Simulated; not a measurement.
Entries from a set of simulations; values are calculated unless marked as measured.

Lattice dynamics of NaCSeN (built on the sites of a database entry of NaCNO). Symmetry: R3m, No. 160, trigonal system. Conventional cell: a = 4.213 Å, b = 4.213 Å, c = 16.881 Å, α = 90.00°, β = 90.00°, γ = 120.00°. Nearest to Na lie 3 N at 2.62 Å and 3 Se at 2.97 Å. Nearest to C lie 1 N at 1.19 Å and 1 Se at 1.77 Å. Nearest to N lie 1 C at 1.19 Å and 3 Na at 2.62 Å. Nearest to Se lie 1 C at 1.77 Å and 3 Na at 2.97 Å. Farther neighbours and most contacts between anions are not listed. The calculation used DFT PBEsol, scalar-relativistic, plane waves, PAW, with cutoff 420 eV, 6×6×6 k-mesh, 3×3×3 q-mesh, fixed occupations, PAW set soft 2 in one of its runs. The space group (within 0.01 Å) is R3m. The volume per atom is 21.6 Å³, the gap on the k-mesh is 3.08 eV and the highest optical mode at the zone centre (no LO-TO term) is 2019 cm⁻¹. The top of the zone-centre spectrum with the field is 2056 cm⁻¹, the lowest optical zone-centre mode is 47.3 cm⁻¹ and the mean high-frequency dielectric constant is 2.95. The mean static dielectric constant is 8.30, the largest Born charge (third of the trace) is -1.26 e and the lowest mode on the q mesh (acoustic modes at Γ apart) is -29.0 cm⁻¹. The highest frequency on the path or at a solved wavevector is 2056 cm⁻¹. For “imaginary modes on the 3×3×3 q mesh” the answer is yes. It took 2 runs, 9.9 min in all on 4 threads of Arm Neoverse V2, shared host (the runs of this entry). Modes are clearly imaginary (beyond 10i cm⁻¹) at 2 of the 6 irreducible wavevectors, most at q = (0, 0, 0.333) (29.0i cm⁻¹), so this structure is not a minimum of the energy. Without the field, the optical modes at Γ span 47 to 2019 cm⁻¹. The structure was built from a prototype and need not be the compound's stable phase. The program's warnings: image ties in doubt, phonon interpolation lacks quadrupole term and vibrations at or below zero. The program warns that the interpolation holds no quadrupole term, so branches close to Γ can be off in this crystal. The starting cell was built on a prototype and not taken from a measurement, so the phase need not exist. With the macroscopic field of the longitudinal modes the top of the zone-centre spectrum lies at 2056 cm⁻¹, against 2019 cm⁻¹ without it. Averaged over orientations, the strongest Raman line at 532 nm and 300 K is at 47 cm⁻¹, among the modes without the field; their longitudinal partners can be Raman active too. These are harmonic frequencies at zero temperature: anharmonic shifts, linewidths and thermal expansion are left out.

[Hosts, paths, dates, database ids (printed as entryN), source tags and the programs' standing remarks are cut or masked in the printed files.]
